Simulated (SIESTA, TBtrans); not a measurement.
**Transport through 9 atomic layers of Ge(001), Ge-terminated, between Pd(100) leads (relaxed at zero bias, lead layers held)**

Which level of theory is enough for the transmission of 9 atomic layers of Ge(001), Ge-terminated, between Pd(100) leads (relaxed at zero bias, lead layers held)? The current runs along the third cell vector; the first and last atoms are layers of the leads.

Calculated with SIESTA 5.4.2 and TBtrans 5.4.2; PBE, numerical atomic orbitals (DZP), PseudoDojo norm-conserving files converted to PSML; other levels are named step by step, in the first sound run; inputs show where later runs differ.

Most raw output is cut from this account.

In doubt: a PseudoDojo file used here is known to give poor structures and forces, which bears on pressures, cells, forces and phonons.

## Step 1: Set-up

The cell holds 35 atoms: 26 Pd and 9 Ge. Cell: a = 3.940 Å, b = 3.940 Å, c = 39.103 Å, α = 90.0°, β = 90.0°, γ = 90.0°. Regions: left electrode layer, 8 atoms (8 Pd); scattering region, 19 atoms (10 Pd and 9 Ge); right electrode layer, 8 atoms (8 Pd). The structure's axis is c.

## Step 2: Relaxing the channel

The cell was put together by a script, and a conductance hangs on how the channel binds, so the channel relaxes first, in a cell of fixed length. The input lists the atoms that are held; the electrode layers are among them, since they must match the electrode run.

Contents of RELAX.fdf:

```
SystemLabel RELAX
NumberOfAtoms 35
NumberOfSpecies 2
%block ChemicalSpeciesLabel
  1 46 Pd
  2 32 Ge
%endblock ChemicalSpeciesLabel
LatticeConstant 1.0 Ang
%block LatticeVectors
  3.940000 0.000000 0.000000
  0.000000 3.940000 0.000000
  0.000000 0.000000 39.102839
%endblock LatticeVectors
AtomicCoordinatesFormat Ang
%block AtomicCoordinatesAndAtomicSpecies
  0.000000 0.000000 0.985000 1
  1.970000 1.970000 0.985000 1
  1.970000 0.000000 2.955000 1
  0.000000 1.970000 2.955000 1
  0.000000 0.000000 4.925000 1
  1.970000 1.970000 4.925000 1
  1.970000 0.000000 6.895000 1
  0.000000 1.970000 6.895000 1
  0.000000 0.000000 8.865000 1
  1.970000 1.970000 8.865000 1
  1.970000 0.000000 10.835000 1
  0.000000 1.970000 10.835000 1
  0.000000 0.000000 12.637221 2
  1.970000 0.000000 14.119521 2
  1.970000 1.970000 15.601820 2
  0.000000 1.970000 17.084120 2
  0.000000 0.000000 18.566420 2
  1.970000 0.000000 20.048719 2
  1.970000 1.970000 21.531019 2
  0.000000 1.970000 23.013319 2
  0.000000 0.000000 24.495618 2
  1.970000 0.000000 26.297839 1
  0.000000 1.970000 26.297839 1
  0.000000 0.000000 28.267839 1
  1.970000 1.970000 28.267839 1
  1.970000 0.000000 30.237839 1
  0.000000 1.970000 30.237839 1
  0.000000 0.000000 32.207839 1
  1.970000 1.970000 32.207839 1
  1.970000 0.000000 34.177839 1
  0.000000 1.970000 34.177839 1
  0.000000 0.000000 36.147839 1
  1.970000 1.970000 36.147839 1
  1.970000 0.000000 38.117839 1
  0.000000 1.970000 38.117839 1
%endblock AtomicCoordinatesAndAtomicSpecies
XC.Functional GGA
XC.Authors PBE
PAO.BasisSize DZP
PAO.EnergyShift 0.01 Ry
PAO.SplitNorm 0.15
Mesh.Cutoff 200 Ry
ElectronicTemperature 1200 K
Spin non-polarized
MaxSCFIterations 100
SCF.MustConverge false
SCF.DM.Tolerance 0.001
SCF.H.Tolerance 0.01 eV
SCF.Mixer.Method Pulay
SCF.Mixer.Weight 0.1
SCF.Mixer.History 8
WriteMullikenPop 1
%block kgrid.MonkhorstPack
  4 0 0 0.0
  0 4 0 0.0
  0 0 1 0.0
%endblock kgrid.MonkhorstPack
Diag.ParallelOverK true
MD.TypeOfRun Broyden
MD.Steps 14
MD.MaxForceTol 0.1 eV/Ang
MD.MaxDispl 0.15 Ang
Geometry.Must.Converge false
WriteForces true
WriteMDXmol true
%block Geometry.Constraints
  atom [1 -- 8]
  atom [28 -- 35]
%endblock Geometry.Constraints
```

Launch:

```bash
$ OMP_NUM_THREADS=1 mpirun -n 4 siesta RELAX.fdf > relax.out
```

The job ended after 14 min (4 MPI ranks of Arm Neoverse V1, shared host; peak memory 1.3 GiB).

Step by step:

| step | energy less that of the first step (eV) |
| --- | --- |
| 1 | 0.0000 |
| 2 | -0.2113 |
| 3 | -0.5604 |
| 4 | -0.5610 |
| 5 | -0.5837 |
| 6 | -0.5765 |

The atoms that moved most (Å):

| atom | dx | dy | dz | length |
| --- | --- | --- | --- | --- |
| Ge21 | 0.000 | 0.000 | 0.194 | 0.194 |
| Ge13 | 0.000 | 0.000 | -0.194 | 0.194 |
| Pd12 | 0.000 | 0.000 | 0.078 | 0.078 |
| Pd22 | 0.000 | 0.000 | -0.077 | 0.077 |
| Ge16 | 0.000 | 0.000 | 0.020 | 0.020 |
| Ge18 | 0.000 | 0.000 | -0.020 | 0.020 |
| Pd9 | 0.000 | 0.000 | 0.015 | 0.015 |
| Pd24 | 0.000 | 0.000 | -0.014 | 0.014 |

Final coordinates:

```cif
data_structure
_symmetry_space_group_name_H-M 'P 1'
_symmetry_Int_Tables_number 1
_cell_length_a 3.9400
_cell_length_b 3.9400
_cell_length_c 39.1028
_cell_angle_alpha 90.000
_cell_angle_beta 90.000
_cell_angle_gamma 90.000
_cell_volume 607.02
loop_
_atom_site_label
_atom_site_type_symbol
_atom_site_fract_x
_atom_site_fract_y
_atom_site_fract_z
_atom_site_occupancy
Pd1 Pd 0.00000 0.00000 0.02519 1
Pd2 Pd 0.50000 0.50000 0.02519 1
Pd3 Pd 0.50000 0.00000 0.07557 1
Pd4 Pd 0.00000 0.50000 0.07557 1
Pd5 Pd 0.00000 0.00000 0.12595 1
Pd6 Pd 0.50000 0.50000 0.12595 1
Pd7 Pd 0.50000 0.00000 0.17633 1
Pd8 Pd 0.00000 0.50000 0.17633 1
Pd9 Pd 0.00000 0.00000 0.22710 1
Pd10 Pd 0.50000 0.50000 0.22661 1
Pd11 Pd 0.50000 0.00000 0.27704 1
Pd12 Pd 0.00000 0.50000 0.27909 1
Ge13 Ge 0.00000 0.00000 0.31823 1
Ge14 Ge 0.50000 0.00000 0.36139 1
Ge15 Ge 0.50000 0.50000 0.39915 1
Ge16 Ge 0.00000 0.50000 0.43742 1
Ge17 Ge 0.00000 0.00000 0.47482 1
Ge18 Ge 0.50000 0.00000 0.51220 1
Ge19 Ge 0.50000 0.50000 0.55048 1
Ge20 Ge 0.00000 0.50000 0.58824 1
Ge21 Ge 0.00000 0.00000 0.63140 1
Pd22 Pd 0.50000 0.00000 0.67055 1
Pd23 Pd 0.00000 0.50000 0.67257 1
Pd24 Pd 0.00000 0.00000 0.72255 1
Pd25 Pd 0.50000 0.50000 0.72305 1
Pd26 Pd 0.50000 0.00000 0.77347 1
Pd27 Pd 0.00000 0.50000 0.77310 1
Pd28 Pd 0.00000 0.00000 0.82367 1
Pd29 Pd 0.50000 0.50000 0.82367 1
Pd30 Pd 0.50000 0.00000 0.87405 1
Pd31 Pd 0.00000 0.50000 0.87405 1
Pd32 Pd 0.00000 0.00000 0.92443 1
Pd33 Pd 0.50000 0.50000 0.92443 1
Pd34 Pd 0.50000 0.00000 0.97481 1
Pd35 Pd 0.00000 0.50000 0.97481 1
```

This step gave:

```yaml
free_energy: -117697.8218 eV
fermi_energy: -4.878 eV
orbitals: 656
largest_force_component_on_a_free_atom: 0.06363 eV/Å
geometry_steps: 7
```

The path lists 6 of the run's 7 geometries; the energy of the last one is missing from the table. From the first geometry to the last the energy changes by -0.585 eV.

## Step 3: One principal layer of the lead

This step: PBE, numerical atomic orbitals (DZP), PseudoDojo norm-conserving files converted to PSML; periodic bulk run (SIESTA 5.4.2).

System of this step: principal layer of the lead. The cell holds 8 atoms: 8 Pd. Cell: a = 3.940 Å, b = 3.940 Å, c = 7.880 Å, α = 90.0°, β = 90.0°, γ = 90.0°. The structure's axis is c.

The half-infinite leads enter through self-energies, which come from the Hamiltonian of one bulk principal layer. This run also gives the lead's Fermi level, to which the junction is matched.

Contents of ELEC.fdf:

```
SystemLabel ELEC
NumberOfAtoms 8
NumberOfSpecies 2
%block ChemicalSpeciesLabel
  1 46 Pd
  2 32 Ge
%endblock ChemicalSpeciesLabel
LatticeConstant 1.0 Ang
%block LatticeVectors
  3.940000 0.000000 0.000000
  0.000000 3.940000 0.000000
  0.000000 0.000000 7.880000
%endblock LatticeVectors
AtomicCoordinatesFormat Ang
%block AtomicCoordinatesAndAtomicSpecies
  0.000000 0.000000 0.985000 1
  1.970000 1.970000 0.985000 1
  1.970000 0.000000 2.955000 1
  0.000000 1.970000 2.955000 1
  0.000000 0.000000 4.925000 1
  1.970000 1.970000 4.925000 1
  1.970000 0.000000 6.895000 1
  0.000000 1.970000 6.895000 1
%endblock AtomicCoordinatesAndAtomicSpecies
XC.Functional GGA
XC.Authors PBE
PAO.BasisSize DZP
PAO.EnergyShift 0.01 Ry
PAO.SplitNorm 0.15
Mesh.Cutoff 300 Ry
ElectronicTemperature 300 K
Spin non-polarized
MaxSCFIterations 200
SCF.MustConverge true
SCF.DM.Tolerance 0.0001
SCF.H.Tolerance 0.001 eV
SCF.Mixer.Method Pulay
SCF.Mixer.Weight 0.05
SCF.Mixer.History 10
WriteMullikenPop 1
%block kgrid.MonkhorstPack
  8 0 0 0.0
  0 8 0 0.0
  0 0 12 0.0
%endblock kgrid.MonkhorstPack
Diag.ParallelOverK true
TS.HS.Save true
TS.DE.Save true
```

Launch:

```bash
$ OMP_NUM_THREADS=1 mpirun -n 4 siesta ELEC.fdf > periodic.lead.out
```

Wall time 31 s (4 MPI ranks); peak memory 0.84 GiB.

This step gave:

```
free energy                                    : -29486.8948 eV
Fermi energy                                   : -5.536 eV
orbitals                                       : 152
largest coupling past the next principal layer : 0 eV
```

SIESTA lists orbital radii in bohr. The longest on the lead's atoms, 7.50 bohr, is 3.97 Å, so two such orbitals overlap up to 7.94 Å; the nearest atoms of layers two apart are 10.05 Å apart. The projectors of the pseudopotentials let the Hamiltonian reach a little farther than the overlap.

The open system couples each principal layer to its neighbours alone. The stored Hamiltonian has no element past the next layer.

## Step 4: The junction at zero bias, case PBE, DZP, periodic

This step: PBE, numerical atomic orbitals (DZP), PseudoDojo norm-conserving files converted to PSML; periodic run of the junction (SIESTA 5.4.2).

System of this step: 9 atomic layers of Ge(001), Ge-terminated, between Pd(100) leads as built, then relaxed. The cell holds 35 atoms: 26 Pd and 9 Ge. Cell: a = 3.940 Å, b = 3.940 Å, c = 39.103 Å, α = 90.0°, β = 90.0°, γ = 90.0°. Regions: left electrode layer, 8 atoms (8 Pd); scattering region, 19 atoms (10 Pd and 9 Ge); right electrode layer, 8 atoms (8 Pd). The structure's axis is c.

The junction runs as a periodic cell, and its Hamiltonian is saved for the transmission.

Contents of DEV.fdf:

```
SystemLabel DEV
NumberOfAtoms 35
NumberOfSpecies 2
%block ChemicalSpeciesLabel
  1 46 Pd
  2 32 Ge
%endblock ChemicalSpeciesLabel
LatticeConstant 1.0 Ang
%block LatticeVectors
  3.940000 0.000000 0.000000
  0.000000 3.940000 0.000000
  0.000000 0.000000 39.102839
%endblock LatticeVectors
AtomicCoordinatesFormat Ang
%block AtomicCoordinatesAndAtomicSpecies
  0.000000 0.000000 0.985000 1
  1.970000 1.970000 0.985000 1
  1.970000 0.000000 2.955000 1
  0.000000 1.970000 2.955000 1
  0.000000 0.000000 4.925000 1
  1.970000 1.970000 4.925000 1
  1.970000 0.000000 6.895000 1
  0.000000 1.970000 6.895000 1
  -0.000000 -0.000000 8.880189 1
  1.970000 1.970000 8.861121 1
  1.970000 0.000000 10.833040 1
  -0.000000 1.970000 10.913089 1
  -0.000000 -0.000000 12.443626 2
  1.970000 -0.000000 14.131383 2
  1.970000 1.970000 15.607892 2
  -0.000000 1.970000 17.104482 2
  -0.000000 0.000000 18.566730 2
  1.970000 0.000000 20.028501 2
  1.970000 1.970000 21.525251 2
  0.000000 1.970000 23.001742 2
  -0.000000 -0.000000 24.689595 2
  1.970000 0.000000 26.220535 1
  -0.000000 1.970000 26.299346 1
  -0.000000 -0.000000 28.253820 1
  1.970000 1.970000 28.273118 1
  1.970000 -0.000000 30.244956 1
  0.000000 1.970000 30.230237 1
  0.000000 0.000000 32.207839 1
  1.970000 1.970000 32.207839 1
  1.970000 0.000000 34.177839 1
  0.000000 1.970000 34.177839 1
  0.000000 0.000000 36.147839 1
  1.970000 1.970000 36.147839 1
  1.970000 0.000000 38.117839 1
  0.000000 1.970000 38.117839 1
%endblock AtomicCoordinatesAndAtomicSpecies
XC.Functional GGA
XC.Authors PBE
PAO.BasisSize DZP
PAO.EnergyShift 0.01 Ry
PAO.SplitNorm 0.15
Mesh.Cutoff 300 Ry
ElectronicTemperature 300 K
Spin non-polarized
MaxSCFIterations 200
SCF.MustConverge true
SCF.DM.Tolerance 0.0001
SCF.H.Tolerance 0.001 eV
SCF.Mixer.Method Pulay
SCF.Mixer.Weight 0.05
SCF.Mixer.History 10
WriteMullikenPop 1
%block kgrid.MonkhorstPack
  8 0 0 0.0
  0 8 0 0.0
  0 0 2 0.0
%endblock kgrid.MonkhorstPack
%block TS.Elecs
  Left
  Right
%endblock TS.Elecs
%block TS.Elec.Left
  HS ELEC.TSHS
  DM-init bulk
  chemical-potential Left
  semi-inf-direction -A3
  electrode-position 1
  bulk true
  Eta 0.0001 eV
  Out-of-core false
  tbt.Out-of-core false
%endblock TS.Elec.Left
%block TS.Elec.Right
  HS ELEC.TSHS
  DM-init bulk
  chemical-potential Right
  semi-inf-direction +A3
  electrode-position end -1
  bulk true
  Eta 0.0001 eV
  Out-of-core false
  tbt.Out-of-core false
%endblock TS.Elec.Right
%block TS.ChemPots
  Left
  Right
%endblock TS.ChemPots
%block TS.ChemPot.Left
  mu V/2
  contour.eq
    begin
      C-Left
      T-Left
    end
%endblock TS.ChemPot.Left
%block TS.Contour.C-Left
  part circle
  from -110.0 eV + V/2 to -10 kT + V/2
  points 40
  method g-legendre
%endblock TS.Contour.C-Left
%block TS.Contour.T-Left
  part tail
  from prev to inf
  points 10
  method g-fermi
%endblock TS.Contour.T-Left
%block TS.ChemPot.Right
  mu -V/2
  contour.eq
    begin
      C-Right
      T-Right
    end
%endblock TS.ChemPot.Right
%block TS.Contour.C-Right
  part circle
  from -110.0 eV - V/2 to -10 kT - V/2
  points 40
  method g-legendre
%endblock TS.Contour.C-Right
%block TS.Contour.T-Right
  part tail
  from prev to inf
  points 10
  method g-fermi
%endblock TS.Contour.T-Right
TS.Elecs.Neglect.Principal true
TS.Contours.Eq.Pole 2.5 eV
%block TS.Contours.nEq
  neq
%endblock TS.Contours.nEq
%block TS.Contour.nEq.neq
  part line
  from -|V|/2 - 5 kT to |V|/2 + 5 kT
  delta 0.02 eV
  method mid-rule
%endblock TS.Contour.nEq.neq
Diag.ParallelOverK true
SaveElectrostaticPotential true
DM.UseSaveDM true
SolutionMethod diagon
TS.HS.Save true
```

Launch:

```bash
$ OMP_NUM_THREADS=1 mpirun -n 4 siesta DEV.fdf > periodic.scf0.out
```

Elapsed: 15 min, on 4 MPI ranks; peak memory 1.7 GiB.

Numbers from this step:

```
free energy  : -117697.2186 eV
Fermi energy : -4.963 eV
orbitals     : 656
lead step    : 0.01042 eV
```

This run is periodic; the leads' self-energies come in only at the next step. Counted from each run's Fermi level, the end layer's on-site energies lie 0.010 eV from those of the bulk electrode, a small step on average. The largest force on an atom between the electrode layers is 0.34 eV/Å.

## Step 5: T(E) at 0 V, case PBE, DZP, periodic

This step: PBE, numerical atomic orbitals (DZP), PseudoDojo norm-conserving files converted to PSML; Hamiltonian of the periodic cell between leads' self-energies (TBtrans 5.4.2).

With the Hamiltonian fixed, the transmission follows on an energy grid along the real axis; no further self-consistency is needed.

Contents of TBT.fdf:

```
TS.Voltage 0 eV
TBT.HS DEV.TSHS
%block TBT.k
  14 0 0 0.0
  0 14 0 0.0
  0 0 1 0.0
%endblock TBT.k
%block TBT.Contour.line
  from -1.02 eV to 1.02 eV
  delta 0.04 eV
  method mid-rule
%endblock TBT.Contour.line
TBT.T.Bulk true
TBT.DOS.Gf true
TBT.T.Eig 0
TBT.Elecs.Eta 0.0001 eV
%include DEV.fdf
```

Launch:

```bash
$ OMP_NUM_THREADS=1 mpirun -n 4 tbtrans TBT.fdf > periodic.tbt0.out
```

Run time: 8.5 min. Hardware: 4 MPI ranks; peak memory 0.25 GiB.

This step gave:

```yaml
transmission_at_the_fermi_level: 0.2320
open_channels_of_the_lead: 3.163
conductance: 0.2363 G₀
conductance_per_area: 1.18e14 S/m²
```

One spin. Table of transmission by energy, zero at the Fermi level:

| energy (eV) | transmission |
| --- | --- |
| -1.000 | 0.333 |
| -0.920 | 0.321 |
| -0.880 | 0.312 |
| -0.800 | 0.302 |
| -0.720 | 0.290 |
| -0.640 | 0.314 |
| -0.600 | 0.334 |
| -0.560 | 0.338 |
| -0.520 | 0.333 |
| -0.440 | 0.338 |
| -0.360 | 0.287 |
| -0.320 | 0.303 |
| -0.280 | 0.329 |
| -0.240 | 0.305 |
| -0.160 | 0.284 |
| -0.120 | 0.287 |
| -0.040 | 0.238 |
| 0.000 | 0.232 |
| 0.040 | 0.231 |
| 0.120 | 0.227 |
| 0.160 | 0.196 |
| 0.240 | 0.120 |
| 0.320 | 0.143 |
| 0.360 | 0.156 |
| 0.400 | 0.162 |
| 0.440 | 0.153 |
| 0.520 | 0.140 |
| 0.600 | 0.177 |
| 0.640 | 0.163 |
| 0.720 | 0.173 |
| 0.800 | 0.167 |
| 0.880 | 0.222 |
| 0.920 | 0.210 |
| 1.000 | 0.213 |

At the mean Fermi level; k in fractions of b1, b2. Transmission by k, the first 40 of 100 rows:

| k1 | k2 | weight | t |
| --- | --- | --- | --- |
| -0.4286 | 0 | 0.0102 | 0.627 |
| -0.3571 | 0 | 0.0102 | 0.7419 |
| -0.2857 | 0 | 0.0102 | 0.06167 |
| -0.2143 | 0 | 0.0102 | 0.3657 |
| -0.1429 | 0 | 0.0102 | 0.289 |
| -0.07143 | 0 | 0.0102 | 0.7081 |
| 0 | 0 | 0.005102 | 0.7253 |
| 0.5 | 0 | 0.005102 | 0.5583 |
| -0.4286 | 0.07143 | 0.0102 | 0.7124 |
| -0.3571 | 0.07143 | 0.0102 | 0.03612 |
| -0.2857 | 0.07143 | 0.0102 | 0.7346 |
| -0.2143 | 0.07143 | 0.0102 | 0.5252 |
| -0.1429 | 0.07143 | 0.0102 | 0.2236 |
| -0.07143 | 0.07143 | 0.0102 | 1.144 |
| 0 | 0.07143 | 0.0102 | 0.7229 |
| 0.07143 | 0.07143 | 0.0102 | 1.144 |
| 0.1429 | 0.07143 | 0.0102 | 0.2236 |
| 0.2143 | 0.07143 | 0.0102 | 0.5252 |
| 0.2857 | 0.07143 | 0.0102 | 0.7346 |
| 0.3571 | 0.07143 | 0.0102 | 0.03612 |
| 0.4286 | 0.07143 | 0.0102 | 0.7124 |
| 0.5 | 0.07143 | 0.0102 | 0.5974 |
| -0.4286 | 0.1429 | 0.0102 | 0.02624 |
| -0.3571 | 0.1429 | 0.0102 | 0.01052 |
| -0.2857 | 0.1429 | 0.0102 | 0.1116 |
| -0.2143 | 0.1429 | 0.0102 | 0.2616 |
| -0.1429 | 0.1429 | 0.0102 | 0.8 |
| -0.07143 | 0.1429 | 0.0102 | 0.234 |
| 0 | 0.1429 | 0.0102 | 0.299 |
| 0.07143 | 0.1429 | 0.0102 | 0.234 |
| 0.1429 | 0.1429 | 0.0102 | 0.8 |
| 0.2143 | 0.1429 | 0.0102 | 0.2616 |
| 0.2857 | 0.1429 | 0.0102 | 0.1116 |
| 0.3571 | 0.1429 | 0.0102 | 0.01052 |
| 0.4286 | 0.1429 | 0.0102 | 0.02624 |
| 0.5 | 0.1429 | 0.0102 | 0.04038 |
| -0.4286 | 0.2143 | 0.0102 | 2.21e-4 |
| -0.3571 | 0.2143 | 0.0102 | 0.001422 |
| -0.2857 | 0.2143 | 0.0102 | 0.01143 |
| -0.2143 | 0.2143 | 0.0102 | 0.08055 |

Mulliken DOS an atom, one spin over height of the atomic layer and energy from the Fermi level.

Ten even steps from '0' (0.0 states/eV) to '9' (15.1 states/eV), each cell a mean:
```
20000000000000
20000000000000
30000000000000
30000000000000
70000000000000
50000000000000
30000000000000
30000000000000
40000000000000
60000000000000
70000000000000
90000000000000
60000000000001
90000000000001
70000000000000
90000000000000
90000000000000
70000000000000
50000000000000
30000000000000
10000000000000
20000000000000
```
Columns: height of the atomic layer (Å) from 8.87 to 30.2 (not evenly spaced); rows upwards: energy from the Fermi level (eV) from -1 to 1.

One spin. The open channels of the lead by energy, zero at the Fermi level:

| energy (eV) | open channels of the lead |
| --- | --- |
| -1.000 | 4.45 |
| -0.960 | 4.53 |
| -0.880 | 4.36 |
| -0.840 | 4.28 |
| -0.800 | 4.30 |
| -0.720 | 4.36 |
| -0.680 | 4.30 |
| -0.640 | 4.51 |
| -0.560 | 4.42 |
| -0.520 | 4.45 |
| -0.440 | 4.55 |
| -0.400 | 4.77 |
| -0.360 | 4.65 |
| -0.280 | 4.79 |
| -0.240 | 4.61 |
| -0.200 | 4.65 |
| -0.120 | 4.61 |
| -0.080 | 4.26 |
| -0.040 | 3.65 |
| 0.000 | 3.16 |
| 0.040 | 2.69 |
| 0.080 | 2.27 |
| 0.120 | 1.98 |
| 0.200 | 1.68 |
| 0.240 | 1.47 |
| 0.280 | 1.19 |
| 0.360 | 1.19 |
| 0.400 | 1.23 |
| 0.440 | 1.31 |
| 0.520 | 1.31 |
| 0.560 | 1.29 |
| 0.640 | 1.33 |
| 0.680 | 1.33 |
| 0.720 | 1.33 |
| 0.800 | 1.33 |
| 0.840 | 1.41 |
| 0.880 | 1.45 |
| 0.960 | 1.45 |
| 1.000 | 1.45 |

One spin; device region. Density of states, device against energy, zero at the Fermi level; read off at these points:

| energy (eV) | density of states, device (states/eV) |
| --- | --- |
| -1.000 | 14.9 |
| -0.960 | 16.7 |
| -0.880 | 12.7 |
| -0.840 | 13.9 |
| -0.800 | 21.1 |
| -0.720 | 19.1 |
| -0.680 | 31.5 |
| -0.640 | 22.8 |
| -0.560 | 42.6 |
| -0.520 | 35.0 |
| -0.440 | 37.3 |
| -0.400 | 36.5 |
| -0.360 | 26.3 |
| -0.280 | 36.2 |
| -0.240 | 42.3 |
| -0.200 | 33.0 |
| -0.120 | 25.6 |
| -0.080 | 28.0 |
| -0.040 | 40.7 |
| 0.000 | 36.2 |
| 0.040 | 27.4 |
| 0.080 | 26.8 |
| 0.120 | 21.9 |
| 0.200 | 19.3 |
| 0.240 | 17.4 |
| 0.280 | 14.3 |
| 0.360 | 12.6 |
| 0.400 | 12.5 |
| 0.440 | 13.1 |
| 0.520 | 15.7 |
| 0.560 | 26.4 |
| 0.640 | 12.1 |
| 0.680 | 12.1 |
| 0.720 | 12.1 |
| 0.800 | 11.0 |
| 0.840 | 10.5 |
| 0.880 | 9.73 |
| 0.960 | 8.46 |
| 1.000 | 8.19 |

The conductance is 0.236 G0. The layers next to the electrodes carry up to 171 times the density of states of their neighbours, as a mean over the energy window, which a clean join to the bulk electrodes would not give, so these densities of states aren't the junction's own. In two junctions of this kind that were run again with their own Hamiltonian in the electrode layers, the excess vanished and the conductance moved by 4 and 5 % (one of them with a smaller broadening too); single k-points can move more. By hand: With G0 = 2e²/h = 77.48 µS, G = 0.236 × 77.48 µS = 18.3 µS, a resistance of 54.6 kΩ a cell. Per area that is a resistance of 0.00848 Ω µm², or 7.85 fΩ m² once the contact resistance of the lead's 3.189 channels (thermal mean) is taken off.

(Part 1 of 2 ends here.)

[Logs are printed without paths, hosts, clocks, repeated set-up lines and the standing remarks that a program may print on its own settings, such as how far it seeks lower states.]

[Hosts, paths, dates, database ids (printed as entryN), source tags and the programs' standing remarks are cut or masked in the printed files.]
